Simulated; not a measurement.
## The 1T-SnS2 bilayer (AA) between two gates

Aim: charge, voltage and capacitance of the 1T-SnS2 bilayer (AA) in a field-effect set-up.

Method: plane-wave DFT, PBE-D3(BJ), built-in PAW.

This is a report of a sequence of runs, with most program output left out.

### Step 1. The structure

The cell holds 6 atoms: 4 S and 2 Sn. Its edges and angles: a = 3.700 Å, b = 3.700 Å, c = 44.230 Å, α = 90.0°, β = 90.0°, γ = 120.0°. Regions: layer 1: 1T-SnS2, 3 atoms (2 S and 1 Sn); layer 2: 1T-SnS2, 3 atoms (2 S and 1 Sn). Vacuum lies along c.

### Step 2. Relaxing the slab

The starting cell is a guess, so the in-plane lattice and the atoms are relaxed first, with the slab cut off from its images along the normal.

Input file input.yaml:

```yaml
crystal:
  lattice:
    - [3.7, 0.0, 0.0]
    - [-1.85, 3.204293994, 0.0]
    - [0.0, 0.0, 44.2303336865]
  atoms:
    - { symbol: S, position: [0.6666666667, 0.3333333333, 0.4250476637] }
    - { symbol: Sn, position: [0.0, 0.0, 0.4455671432] }
    - { symbol: S, position: [0.3333333333, 0.6666666667, 0.4660866225] }
    - { symbol: S, position: [0.6666666667, 0.3333333333, 0.5339133775] }
    - { symbol: Sn, position: [0.0, 0.0, 0.5544328568] }
    - { symbol: S, position: [0.3333333333, 0.6666666667, 0.5749523363] }
  periodic: [true, true, false]
kpoints:
  mp_grid: { grid: [12, 12, 1] }
hamiltonian:
  xc: pbe
  dispersion: d3bj
scf:
  occupations: { method: fermi_dirac, width: 0.05 }
  convergence: { dr2_threshold: 1.0e-09 }
relax:
  f_tol: 0.004
  max_steps: 90
  cell: {}
output:
  write_potential: true
  write_density: true
  volumetric_format: npy
```

The run is started by

```sh
> dft run input.yaml --threads 4 --pin off --max-ram 16384MiB --backend cpu --events-out ev --progress --plain --runs-dir out
```

The job ended after 97 s (4 threads of Arm Neoverse V1, shared host; peak memory 1 GiB; 6.3 min of CPU time).

The steps of the relaxation:

```csv
step,energy less that of the first step (eV),largest force component (eV/Å),volume (Å³)
1,0.0000,6.1201,524.39
2,-4.5173,3.4876,542.84
3,-6.3335,1.6442,541.73
4,-6.8152,0.3608,533.82
5,-6.9611,0.1768,528.73
6,-7.0227,0.1247,517.40
7,-7.0316,0.0161,515.66
8,-7.0321,0.0053,515.63
9,-7.0321,0.0008,515.48
10*,-7.0316,0.0008,515.48
11,-7.0316,0.0010,515.15
12*,-7.0316,0.0010,515.15
```

Relaxation steps marked * repeat the geometry before them on a plane-wave basis chosen anew for their cell, so energy and pressure can jump there.

The run keeps the 12 symmetry operations that it works with, so distortions that break them were not tested.

```csv
cell as run,before,after,change
a (Å),3.700,3.667,-0.9 %
b (Å),3.700,3.667,-0.9 %
```

The atoms that moved most (Å, along periodic axes as changes of fractional coordinates times the final cell, across vacuum about the mean position):

```csv
atom,dx,dy,dz,length
S6,0.000,0.000,1.074,1.074
S1,0.000,0.000,-1.074,1.074
Sn5,0.000,0.000,0.499,0.499
Sn2,0.000,0.000,-0.499,0.499
S4,0.000,0.000,-0.074,0.074
S3,0.000,0.000,0.074,0.074
```

Final coordinates:

```cif
data_structure
_symmetry_space_group_name_H-M 'P 1'
_symmetry_Int_Tables_number 1
_cell_length_a 3.6673
_cell_length_b 3.6673
_cell_length_c 44.2303
_cell_angle_alpha 90.000
_cell_angle_beta 90.000
_cell_angle_gamma 120.000
_cell_volume 515.15
loop_
_atom_site_label
_atom_site_type_symbol
_atom_site_fract_x
_atom_site_fract_y
_atom_site_fract_z
_atom_site_occupancy
S1 S 0.66667 0.33333 0.40077 1
Sn2 Sn 0.00000 0.00000 0.43429 1
S3 S 0.33333 0.66667 0.46775 1
S4 S 0.66667 0.33333 0.53225 1
Sn5 Sn 0.00000 0.00000 0.56571 1
S6 S 0.33333 0.66667 0.59923 1
```

The lattice constant a goes from 3.700 to 3.667 Å.

### Step 3. Gated layer, added electrons 0, start network

The slab is cut off from its images along the normal. A charged sheet stands for each gate, the layer takes the opposite charge, and a barrier ahead of the sheet keeps electrons from leaking to it. The uncharged case sets the zero; a dense mesh is needed because few carriers fill a small part of the zone.

The cell differs from the one that the last finished run ended in (c 44.230 → 45.378 Å).

Input file input.yaml:

```yaml
crystal:
  lattice:
    - [3.6672631248, 0.0, 0.0]
    - [-1.8336315624, 3.1759430284, 0.0]
    - [0.0, 0.0, 45.3779169991]
  atoms:
    - { symbol: S, position: [0.6666666667, 0.3333333333, 0.4032798597] }
    - { symbol: Sn, position: [0.0, 0.0, 0.4359494398] }
    - { symbol: S, position: [0.3333333333, 0.6666666667, 0.4685665736] }
    - { symbol: S, position: [0.6666666667, 0.3333333333, 0.5314334264] }
    - { symbol: Sn, position: [0.0, 0.0, 0.5640505602] }
    - { symbol: S, position: [0.3333333333, 0.6666666667, 0.5967201403] }
  periodic: [true, true, false]
  symmetry: { detect: true }
kpoints:
  mp_grid: { grid: [48, 48, 1] }
  band_path:
    path: [[0, 0, 0], [0.5, 0, 0], [0.33333333, 0.33333333, 0], [0, 0, 0]]
    npoints: 16
hamiltonian:
  xc: pbe
  dispersion: d3bj
scf:
  occupations: { method: fermi_dirac, width: 0.02585 }
  convergence: { dr2_threshold: 1.0e-10 }
output:
  forces: true
  eigenvalues: true
  dos: { projected: true, e_range: [-3, 3], de: 0.01 }
  write_potential: true
  write_density: true
  volumetric_format: npy
  elf: true
external_charges:
  - { charge: 0, barrier: 10, axis: 3, height: 30.578, sigma: 0.25 }
  - { charge: 0, barrier: 10, axis: 3, height: 14.8, sigma: 0.25 }
```

Run time: 3.1 min. Hardware: 4 threads; peak memory 3 GiB.

Numbers from this step:

```yaml
gap_on_the_k_mesh: 1.517 eV
gap_along_the_path: 1.517 eV
smallest_direct_gap_along_the_path: 1.734 eV
gap_the_smaller_of_path_and_mesh: 1.517 eV
potential_beyond_the_upper_barrier_and_gate_less_the_barrier_from_the_fermi_level: 5.940 eV
```

Running mean over a fixed 2.7 Å (it still follows the layers) of the planar mean; beyond a gate it holds the 10 eV model barrier. Table of electron's electrostatic potential energy less the Fermi level by z:

```csv
z (Å),electron's electrostatic potential energy less the Fermi level (eV)
4,15.9
6,15.9
8,15.9
10,15.9
12,15.9
14,13.9
16,6.41
18,-1.10
20,-4.26
22,0.172
24,-1.79
26,-4.17
28,1.40
30,8.76
32,15.7
34,15.9
36,15.9
38,15.9
40,15.9
```

The density of states has structure finer than the step of the table below, so its rows give means over 0.2 eV, whole bins alone (the curve runs from -3 to 2.73 eV). Peaks (eV: height): -2.64: 13.3, -1.56: 14.9, -1.20: 12.2, -1.09: 18.4, -0.85: 11.5, 1.56: 6.69, 2.22: 12.1.

Density of states against energy, zero at the Fermi level of the run, which the smearing sets inside the gap; means over each step:

```csv
energy (eV),density of states (states/eV a cell)
-2.8,3.92
-2.6,4.73
-2.4,2.74
-2.2,2.89
-2.0,3.96
-1.8,3.86
-1.6,8.67
-1.4,4.35
-1.2,11.5
-1.0,9.75
-0.8,4.42
-0.6,0
-0.4,0
-0.2,0
0.0,0
0.2,0
0.4,0
0.6,0
0.8,0.617
1.0,1.53
1.2,1.76
1.4,2.25
1.6,3.78
1.8,3.05
2.0,4.37
2.2,2.63
2.4,0
```

Projected DOS per atom over height of the atomic layer and energy from the Fermi level. Layers: S Sn S S Sn S from below.

Ten even steps from '0' (0.00 states/eV) to '9' (2.61 states/eV), each cell a mean:
```
000000
000000
222222
121121
221122
111111
010010
000000
000000
000000
000000
000000
000000
303303
909909
607706
806608
403304
302203
202202
313313
313313
```
Columns: height of the atomic layer (Å) from 18.3 to 27.1 (not evenly spaced); rows upwards: energy from the Fermi level (eV) from -2.98 to 2.72.

Electronic bands along the path, in eV, zero at the Fermi level of the run, which the smearing sets inside the gap:

```csv
point,band 23,band 24,band 25,band 26,band 27,band 28,band 29,band 30
Γ,-0.97,-0.97,-0.89,-0.89,1.41,2.06,3.01,3.04
halfway,-1.68,-1.00,-0.99,-0.83,1.60,1.93,4.04,4.29
M,-1.49,-1.29,-1.20,-1.00,0.74,0.89,3.87,3.99
halfway,-1.74,-1.58,-1.32,-1.09,1.45,1.58,4.75,4.97
K,-1.78,-1.78,-1.19,-1.19,1.54,2.10,4.97,4.97
halfway,-1.75,-1.60,-1.25,-0.83,2.04,2.05,4.70,4.83
Γ,-0.97,-0.97,-0.89,-0.89,1.41,2.06,3.01,3.04
```

ELF in the ca plane at fractional y = 0.000, with atoms of Sn within 0.2 Å of it. It is the smooth field of the valence electrons, not physical close to the nuclei.

Values, 6 rows by 16 columns, each cell a mean:
```
0.00 0.00 0.00 0.00 0.00 0.00 0.04 0.19 0.14 0.18 0.15 0.02 0.05 0.22 0.10 0.21
0.00 0.00 0.00 0.00 0.00 0.05 0.31 0.49 0.28 0.32 0.48 0.12 0.28 0.47 0.25 0.37
0.00 0.00 0.00 0.00 0.01 0.16 0.63 0.71 0.30 0.41 0.72 0.25 0.52 0.67 0.23 0.51
0.00 0.00 0.00 0.00 0.00 0.13 0.57 0.68 0.30 0.40 0.69 0.22 0.47 0.64 0.25 0.49
0.00 0.00 0.00 0.00 0.00 0.03 0.19 0.36 0.24 0.27 0.34 0.07 0.18 0.36 0.23 0.30
0.00 0.00 0.00 0.00 0.00 0.00 0.02 0.16 0.10 0.15 0.12 0.01 0.03 0.20 0.05 0.19
```
Columns run along c (16.0 Å, from fractional 0.24 to 0.60 of the cell), rows up along a (3.7 Å). Atoms in or near the plane, at fractional coordinates: Sn at (0.44, 0.00), Sn at (0.56, 0.00).

Electrostatic potential energy in the ca plane at fractional y = 0.000, with atoms of Sn within 0.2 Å of it. With pseudopotentials it is smooth inside the atoms' cores, unlike the true potential.

Ten even steps from '0' (-23 eV) to '9' (10 eV), each cell a mean:
```
99999999998777666666520797025666666652089702
99999999998777666666540020045666666654002014
99999999998777666666553212355666666655311235
99999999998777666665555444555566666555544555
99999999998777766655455555554566665545555555
99999999998777666665455555554566666545555555
99999999998777666665554333455566666555433345
99999999998777666666542000245666666654200024
99999999998777666666530473035666666653047303
99999999998777666666521998025666666652199802
```
Columns run along c (16.0 Å, from fractional 0.24 to 0.60 of the cell; values clipped at the 3rd and 97th percentile), rows up along a (3.7 Å). Atoms in or near the plane, at fractional coordinates: Sn at (0.44, 0.00), Sn at (0.56, 0.00).

Valence density in the ca plane at fractional y = 0.000, with atoms of Sn within 0.2 Å of it. It is the smooth field of the valence electrons, not physical close to the nuclei.

Values in units of 1e0 e/Å³, 6 rows by 16 columns, each cell a mean:
```
0.0 0.0 0.0 0.0 0.0 0.0 0.0 0.2 4.4 2.7 0.1 0.0 0.0 0.3 5.5 1.5
0.0 0.0 0.0 0.0 0.0 0.0 0.1 0.2 0.5 0.4 0.2 0.0 0.1 0.2 0.5 0.3
0.0 0.0 0.0 0.0 0.0 0.0 0.1 0.3 0.2 0.2 0.3 0.1 0.2 0.3 0.2 0.3
0.0 0.0 0.0 0.0 0.0 0.0 0.1 0.3 0.2 0.2 0.3 0.1 0.1 0.3 0.2 0.3
0.0 0.0 0.0 0.0 0.0 0.0 0.0 0.2 1.0 0.7 0.1 0.0 0.1 0.2 1.2 0.5
0.0 0.0 0.0 0.0 0.0 0.0 0.0 0.2 6.6 4.0 0.1 0.0 0.0 0.3 8.3 2.1
```
Columns run along c (16.0 Å, from fractional 0.24 to 0.60 of the cell), rows up along a (3.7 Å). Atoms in or near the plane, at fractional coordinates: Sn at (0.44, 0.00), Sn at (0.56, 0.00).

The gap, the smaller of path and mesh, is 1.517 eV.

### Step 4. Gated layer, added electrons 1×10¹³ per cm², start atoms

input.yaml, the sections that differ from step 3:

```yaml
total_charge: -0.011648
kpoints:
  mp_grid: { grid: [48, 48, 1] }
output:
  forces: true
  eigenvalues: true
  write_potential: true
  write_density: true
  volumetric_format: npy
external_charges:
  - { charge: 0, barrier: 10, axis: 3, height: 30.578, sigma: 0.25 }
  - { charge: 0.005824, axis: 3, height: 32.078, sigma: 0.5 }
  - { charge: 0, barrier: 10, axis: 3, height: 14.8, sigma: 0.25 }
  - { charge: 0.005824, axis: 3, height: 13.3, sigma: 0.5 }
# crystal, hamiltonian, scf: as in step 3
```

Elapsed: 3.1 min, on 4 threads; peak memory 3 GiB; 12 min of CPU time.

This step gave:

```
energy at zero smearing                                                             : -15660.6120 eV
potential beyond the upper barrier and gate, less the barrier, from the Fermi level : 4.843 eV
```

Against the uncharged case this takes +1.10 V.

### Step 5. Gated layer, added electrons 3×10¹³ per cm², start atoms

Edit input.yaml of step 4 so:

```diff
@@ -14,3 +14,3 @@
   symmetry: { detect: true }
-total_charge: -0.011648
+total_charge: -0.034942
 kpoints:
@@ -31,4 +31,4 @@
   - { charge: 0, barrier: 10, axis: 3, height: 30.578, sigma: 0.25 }
-  - { charge: 0.005824, axis: 3, height: 32.078, sigma: 0.5 }
+  - { charge: 0.017471, axis: 3, height: 32.078, sigma: 0.5 }
   - { charge: 0, barrier: 10, axis: 3, height: 14.8, sigma: 0.25 }
-  - { charge: 0.005824, axis: 3, height: 13.3, sigma: 0.5 }
+  - { charge: 0.017471, axis: 3, height: 13.3, sigma: 0.5 }
```

Elapsed: 3.2 min, on 4 threads; peak memory 3 GiB.

Against the uncharged case this takes +1.87 V.

### Step 6. Gated layer, added electrons 6×10¹³ per cm², start atoms

Edit input.yaml of step 5 so:

```diff
@@ -14,3 +14,3 @@
   symmetry: { detect: true }
-total_charge: -0.034942
+total_charge: -0.069882
 kpoints:
@@ -31,4 +31,4 @@
   - { charge: 0, barrier: 10, axis: 3, height: 30.578, sigma: 0.25 }
-  - { charge: 0.017471, axis: 3, height: 32.078, sigma: 0.5 }
+  - { charge: 0.034941, axis: 3, height: 32.078, sigma: 0.5 }
   - { charge: 0, barrier: 10, axis: 3, height: 14.8, sigma: 0.25 }
-  - { charge: 0.017471, axis: 3, height: 13.3, sigma: 0.5 }
+  - { charge: 0.034941, axis: 3, height: 13.3, sigma: 0.5 }
```

Wall time 3.2 min (4 threads); peak memory 3 GiB; 13 min of CPU time.

Against the uncharged case this takes +3.00 V.

### Step 7. Gated layer, added electrons 10×10¹³ per cm², start atoms

Edit input.yaml of step 6 so:

```diff
@@ -14,3 +14,3 @@
   symmetry: { detect: true }
-total_charge: -0.069882
+total_charge: -0.11647
 kpoints:
@@ -31,4 +31,4 @@
   - { charge: 0, barrier: 10, axis: 3, height: 30.578, sigma: 0.25 }
-  - { charge: 0.034941, axis: 3, height: 32.078, sigma: 0.5 }
+  - { charge: 0.058235, axis: 3, height: 32.078, sigma: 0.5 }
   - { charge: 0, barrier: 10, axis: 3, height: 14.8, sigma: 0.25 }
-  - { charge: 0.034941, axis: 3, height: 13.3, sigma: 0.5 }
+  - { charge: 0.058235, axis: 3, height: 13.3, sigma: 0.5 }
```

Run time: 3.1 min. Hardware: 4 threads; peak memory 3 GiB; 12 min of CPU time.

Against the uncharged case this takes +4.49 V.

### Step 8. Gated layer, added electrons -1×10¹³ per cm², start atoms

Edit input.yaml of step 7 so:

```diff
@@ -14,3 +14,3 @@
   symmetry: { detect: true }
-total_charge: -0.11647
+total_charge: 0.011648
 kpoints:
@@ -31,4 +31,4 @@
   - { charge: 0, barrier: 10, axis: 3, height: 30.578, sigma: 0.25 }
-  - { charge: 0.058235, axis: 3, height: 32.078, sigma: 0.5 }
+  - { charge: -0.005824, axis: 3, height: 32.078, sigma: 0.5 }
   - { charge: 0, barrier: 10, axis: 3, height: 14.8, sigma: 0.25 }
-  - { charge: 0.058235, axis: 3, height: 13.3, sigma: 0.5 }
+  - { charge: -0.005824, axis: 3, height: 13.3, sigma: 0.5 }
```

Run time: 3 min. Hardware: 4 threads; peak memory 3 GiB.

Against the uncharged case this takes -1.09 V.

### Step 9. Gated layer, added electrons -3×10¹³ per cm², start atoms

Edit input.yaml of step 8 so:

```diff
@@ -14,3 +14,3 @@
   symmetry: { detect: true }
-total_charge: 0.011648
+total_charge: 0.034942
 kpoints:
@@ -31,4 +31,4 @@
   - { charge: 0, barrier: 10, axis: 3, height: 30.578, sigma: 0.25 }
-  - { charge: -0.005824, axis: 3, height: 32.078, sigma: 0.5 }
+  - { charge: -0.017471, axis: 3, height: 32.078, sigma: 0.5 }
   - { charge: 0, barrier: 10, axis: 3, height: 14.8, sigma: 0.25 }
-  - { charge: -0.005824, axis: 3, height: 13.3, sigma: 0.5 }
+  - { charge: -0.017471, axis: 3, height: 13.3, sigma: 0.5 }
```

Elapsed: 3 min, on 4 threads; peak memory 3 GiB.

Against the uncharged case this takes -1.86 V.

### Step 10. Gated layer, added electrons -6×10¹³ per cm²

input.yaml, the sections that differ from step 9:

```yaml
total_charge: 0.069882
kpoints:
  mp_grid: { grid: [48, 48, 1] }
  band_path:
    path: [[0, 0, 0], [0.5, 0, 0], [0.33333333, 0.33333333, 0], [0, 0, 0]]
    npoints: 16
output:
  forces: true
  eigenvalues: true
  dos: { projected: true, e_range: [-3, 3], de: 0.01 }
  write_potential: true
  write_density: true
  volumetric_format: npy
  elf: true
external_charges:
  - { charge: 0, barrier: 10, axis: 3, height: 30.578, sigma: 0.25 }
  - { charge: -0.034941, axis: 3, height: 32.078, sigma: 0.5 }
  - { charge: 0, barrier: 10, axis: 3, height: 14.8, sigma: 0.25 }
  - { charge: -0.034941, axis: 3, height: 13.3, sigma: 0.5 }
# crystal, hamiltonian, scf: as in step 9
```

The job ended after 3.4 min (4 threads; peak memory 3 GiB).

Against the uncharged case this takes -3.00 V.

[end of part 1 of 2]

[Logs are printed without paths, hosts, clocks, repeated set-up lines and the standing remarks that a program may print on its own settings, such as how far it seeks lower states.]

[Hosts, paths, dates, database ids (printed as entryN), source tags and the programs' standing remarks are cut or masked in the printed files.]

[Maps of the electrostatic potential energy from the program leave out the sawtooth potential of an applied field or a dipole correction, so their vacuum need not be flat; planar profiles and work functions include it.]
